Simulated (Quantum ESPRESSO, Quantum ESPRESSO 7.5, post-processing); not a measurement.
# 1T-PbI2, 1 layer: solver and mixing choices

Which eigensolver and mixing suits 1T-PbI2, 1 layer? The physics should not care; the clock does.

Method: plane-wave DFT, PBE, GBRV ultrasoft pseudopotentials, in Quantum ESPRESSO 7.5.

### Step 1. The structure

The cell holds 3 atoms: 2 I and 1 Pb. Cell: a = 4.660 Å, b = 4.660 Å, c = 18.789 Å, α = 90.0°, β = 90.0°, γ = 120.0°. It derives from PbI2. Vacuum lies along c.

### Step 2. Self-consistent run: david, local-TF mixing, beta 0.4, history 8

The first run is the reference of the series.

c0.in

```
&control
  prefix = 'c0'
  outdir = './out'
  pseudo_dir = './pseudo'
  calculation = 'scf'
  tprnfor = .true.
/
&system
  ibrav = 0
  nat = 3
  ntyp = 2
  ecutwfc = 40
  ecutrho = 200
  occupations = 'smearing'
  smearing = 'fd'
  degauss = 0.004
  assume_isolated = 'esm'
  esm_bc = 'bc1'
/
&electrons
  conv_thr = 1e-07
  mixing_beta = 0.4
  electron_maxstep = 80
  mixing_mode = 'local-TF'
  diagonalization = 'david'
  mixing_ndim = 8
/
ATOMIC_SPECIES
  I   126.9045  i_pbe_v1.uspp.F.UPF
  Pb  207.2000  pb_pbe_v1.uspp.F.UPF
CELL_PARAMETERS angstrom
  4.66000000000000 0.00000000000000 0.00000000000000
  -2.33000000000000 4.03567838163548 0.00000000000000
  0.00000000000000 0.00000000000000 18.78885438199983
ATOMIC_POSITIONS crystal
  I   0.666666666667 0.333333333333 -0.047604136624
  Pb  0.000000000000 0.000000000000 0.000000000000
  I   0.333333333333 0.666666666667 0.047604136624
K_POINTS automatic
  6 6 1 0 0 0
```

On the command line:

```sh
OMP_NUM_THREADS=1 mpirun -n 4 pw.x -nk 2 -in c0.in > c0.out
```

Then come: ground state: david, plain mixing, beta 0.4, history 8; SCF with pw.x: david, plain mixing, beta 0.7, history 8; self-consistent run: david, TF mixing, beta 0.4, history 8; SCF with pw.x: david, local-TF mixing, beta 0.7, history 8; self-consistent run: david, local-TF mixing, beta 0.2, history 8; ground state: david, local-TF mixing, beta 0.4, history 4; self-consistent run: cg, local-TF mixing, beta 0.4, history 8; self-consistent run: ppcg, local-TF mixing, beta 0.4, history 8; ground state: paro, local-TF mixing, beta 0.4, history 8; self-consistent run: rmm-davidson, local-TF mixing, beta 0.4, history 8; the series side by side. Settings of the main run: cutoff 40 Ry, smearing, fd smearing, smearing width 0.004 Ry, assume isolated esm, esm bc bc1, SCF threshold 1.00e-7 Ry, diagonalization david, mixing ndim 8, gbrv-pbe-1.5 potentials, 6×6×1 k-mesh, mpi ranks 4, pools 2, omp threads 1.

Before running: what should come out for the largest change of the vacuum level?

The fastest choice is david, plain mixing, beta 0.4, history 8: 13 s, 8 iterations. The converged runs took 8 to 23 iterations and agree within 1 meV in the vacuum level; counts also move with the parallel layout and the random start, so differences of a few iterations rank nothing. Refused or stopped by an error: ppcg, local-TF mixing, beta 0.4, history 8.

```
fastest                            : david, plain mixing, beta 0.4, history 8: 13 s, 8 iterations
slowest that converged             : paro, local-TF mixing, beta 0.4, history 8: 34 s, 11 iterations
largest change of the vacuum level : 1 meV
```

The times come from a shared host and are rough. Peak memory is sampled during the run and can miss the peak. The geometry is as built, not relaxed.

Measured cost of this study's runs, whether or not they are used above (Quantum ESPRESSO's pw.x, PBE, PbI2, 3 atoms, k-mesh 6×6×1, cutoff 40 Ry), all on 4 MPI ranks of Arm Neoverse V2, shared host:

| run | runs | wall time |
| --- | --- | --- |
| SCF | 10 | 13 to 34 s each |
| SCF (ended with an error) | 1 | 0.5 s |

[Logs are printed without paths, hosts, clocks, repeated set-up lines and the standing remarks that a program may print on its own settings, such as how far it seeks lower states.]

[Hosts, paths, dates, database ids (printed as entryN), source tags and the programs' standing remarks are cut or masked in the printed files.]

[Maps of the electrostatic potential energy from the unnamed code leave out the sawtooth potential of an applied field or a dipole correction, so their vacuum need not be flat; planar profiles and work functions include it.]
